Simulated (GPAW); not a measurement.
Consider C vacancy in C (monolayer).

```xyz
17
Lattice="7.3800 0.0000 0.0000 -3.6900 6.3913 0.0000 0.0000 0.0000 10.4000" Properties=species:S:1:pos:R:3
C    -1.2159    2.1237    5.1960
C    -1.2562    6.3811    5.1887
C    -2.4610    4.2834    5.1983
C     1.2039    2.1197    5.1985
C     1.2443    6.3834    5.1961
C    -0.0011    4.2638    5.2034
C     3.6840    2.1316    5.1964
C     2.4580    4.2846    5.2086
C     1.2563    0.7298    5.1835
C    -0.0043    2.8545    5.1984
C     3.6831    0.7164    5.1945
C    -1.2223    4.9671    5.1973
C     2.4583    2.8386    5.2004
C     6.1075    0.7368    5.1773
C     1.2196    4.9684    5.2042
C     4.9103    2.8395    5.1973
C     3.6899    4.9288    5.2208
```

Absorber: atom 17, with 2 C at 1.39 Å (bent, 125°). Method: GPAW, PBE, excited-electron core hole (neutral cell), 17-atom cell with 7.4 Å between holes, 5×5×1 k points, dipole transitions, Gaussian full width 0.9 eV up to 4 eV, rising linearly to 3.5 eV at 25 eV.

Question: Predict the near-edge structure at the C K edge.

Main maxima up to 21 eV above the zero (height): 0.3 eV (1.59), 2.1 eV (1.25), 5.0 eV (0.64), 10.2 eV (1.77), 13.5 eV (1.32) and 18.2 eV (1.20). A K edge sees empty p states on the absorber. The total-energy difference is 281.97 eV. The functional leaves an error of a few eV in such absolute values.

The C K spectrum (energy from the lowest empty level; intensity scaled to a mean of 1 over the first 20 eV):

| E (eV) | isotropic | ε ∥ x | ε ∥ y | ε ∥ z |
| --- | --- | --- | --- | --- |
| -2.0 | 0.00 | 0.00 | 0.00 | 0.00 |
| -1.5 | 0.00 | 0.00 | 0.00 | 0.00 |
| -1.0 | 0.02 | 0.00 | 0.05 | 0.01 |
| -0.5 | 0.30 | 0.00 | 0.80 | 0.11 |
| 0.0 | 1.25 | 0.03 | 3.34 | 0.37 |
| 0.5 | 1.51 | 0.07 | 4.14 | 0.33 |
| 1.0 | 0.84 | 0.08 | 1.77 | 0.68 |
| 1.5 | 0.77 | 0.04 | 0.27 | 2.01 |
| 2.0 | 1.22 | 0.01 | 0.02 | 3.64 |
| 2.5 | 1.00 | 0.00 | 0.00 | 3.01 |
| 3.0 | 0.49 | 0.00 | 0.00 | 1.46 |
| 3.5 | 0.37 | 0.00 | 0.00 | 1.09 |
| 4.0 | 0.40 | 0.00 | 0.00 | 1.20 |
| 4.5 | 0.48 | 0.01 | 0.00 | 1.42 |
| 5.0 | 0.64 | 0.01 | 0.01 | 1.90 |
| 5.5 | 0.52 | 0.02 | 0.01 | 1.54 |
| 6.0 | 0.45 | 0.02 | 0.02 | 1.30 |
| 6.5 | 0.48 | 0.05 | 0.07 | 1.33 |
| 7.0 | 0.49 | 0.13 | 0.24 | 1.09 |
| 7.5 | 0.53 | 0.33 | 0.49 | 0.77 |
| 8.0 | 0.65 | 0.69 | 0.63 | 0.64 |
| 8.5 | 0.83 | 1.23 | 0.62 | 0.63 |
| 9.0 | 1.11 | 2.01 | 0.65 | 0.67 |
| 9.5 | 1.48 | 2.90 | 0.80 | 0.74 |
| 10.0 | 1.74 | 3.38 | 1.01 | 0.84 |
| 10.5 | 1.73 | 3.11 | 1.14 | 0.95 |
| 11.0 | 1.51 | 2.41 | 1.13 | 0.99 |
| 11.5 | 1.25 | 1.78 | 1.05 | 0.92 |
| 12.0 | 1.13 | 1.52 | 1.05 | 0.80 |
| 12.5 | 1.17 | 1.63 | 1.16 | 0.71 |
| 13.0 | 1.27 | 1.88 | 1.29 | 0.65 |
| 13.5 | 1.32 | 2.03 | 1.34 | 0.60 |
| 14.0 | 1.28 | 2.01 | 1.28 | 0.54 |
| 14.5 | 1.18 | 1.91 | 1.18 | 0.46 |
| 15.0 | 1.09 | 1.78 | 1.07 | 0.41 |
| 15.5 | 1.03 | 1.67 | 1.00 | 0.41 |
| 16.0 | 1.00 | 1.58 | 0.99 | 0.44 |
| 16.5 | 1.03 | 1.55 | 1.04 | 0.49 |
| 17.0 | 1.09 | 1.59 | 1.12 | 0.55 |
| 17.5 | 1.15 | 1.67 | 1.20 | 0.60 |
| 18.0 | 1.20 | 1.71 | 1.23 | 0.65 |
| 18.5 | 1.19 | 1.68 | 1.22 | 0.67 |
| 19.0 | 1.15 | 1.59 | 1.18 | 0.66 |
| 19.5 | 1.07 | 1.47 | 1.13 | 0.63 |
| 20.0 | 1.00 | 1.34 | 1.06 | 0.59 |
| 20.5 | 0.94 | 1.23 | 1.01 | 0.58 |
| 21.0 | 0.92 | 1.17 | 0.98 | 0.60 |
| 21.5 | 0.93 | 1.14 | 1.00 | 0.64 |
| 22.0 | 0.96 | 1.16 | 1.05 | 0.68 |

The hole lies in one spin channel, while the script sums the empty states of both and takes the lower zero; where the two channels are split, this blurs and shifts the curve. The cell shows no gap over 0.35 eV; the host's own band filling, the defect's levels or the functional may be the cause. The first peak sits at the Fermi energy, where the partly filled level is cut, so its height is uncertain. Some eV above the zero the states pass the vacuum level, and features normal to the sheet may then be states of the box. In so small a cell the defects form an ordered array, and no site is far from one. Lifetime broadening is put in by hand, and intensities beyond about 20 eV depend on it and on the partial waves.

Wall times of the underlying runs (GPAW, PBE, spin-polarised, C, 17 atoms, k-mesh 4×4×1, cutoff 400 eV), all on 4 MPI ranks of Arm Neoverse V2, shared host:

| run | spectrum's k-mesh | empty bands | core hole | wall time |
| --- | --- | --- | --- | --- |
| SCF | – | – | – | 73 s |
| core-level spectrum | 5×5×1 | 139 | XCH | 6.5 min |

[Banner, clock and machine lines of the logs are left out without a mark of their own.]

[Logs are printed without paths, hosts, clocks, repeated set-up lines and the standing remarks that a program may print on its own settings, such as how far it seeks lower states.]

[Hosts, paths, dates, database ids (printed as entryN), source tags and the programs' standing remarks are cut or masked in the printed files.]

[Lists of maxima count a maximum above −3 eV only where it reaches 4 % of the highest in the window and stands out from its surroundings by 2 % of it (1.5 % where it reaches 55 %); shoulders and weaker maxima are passed over, and of the rest the first, up to two pre-edge ones and the few strongest are named.]
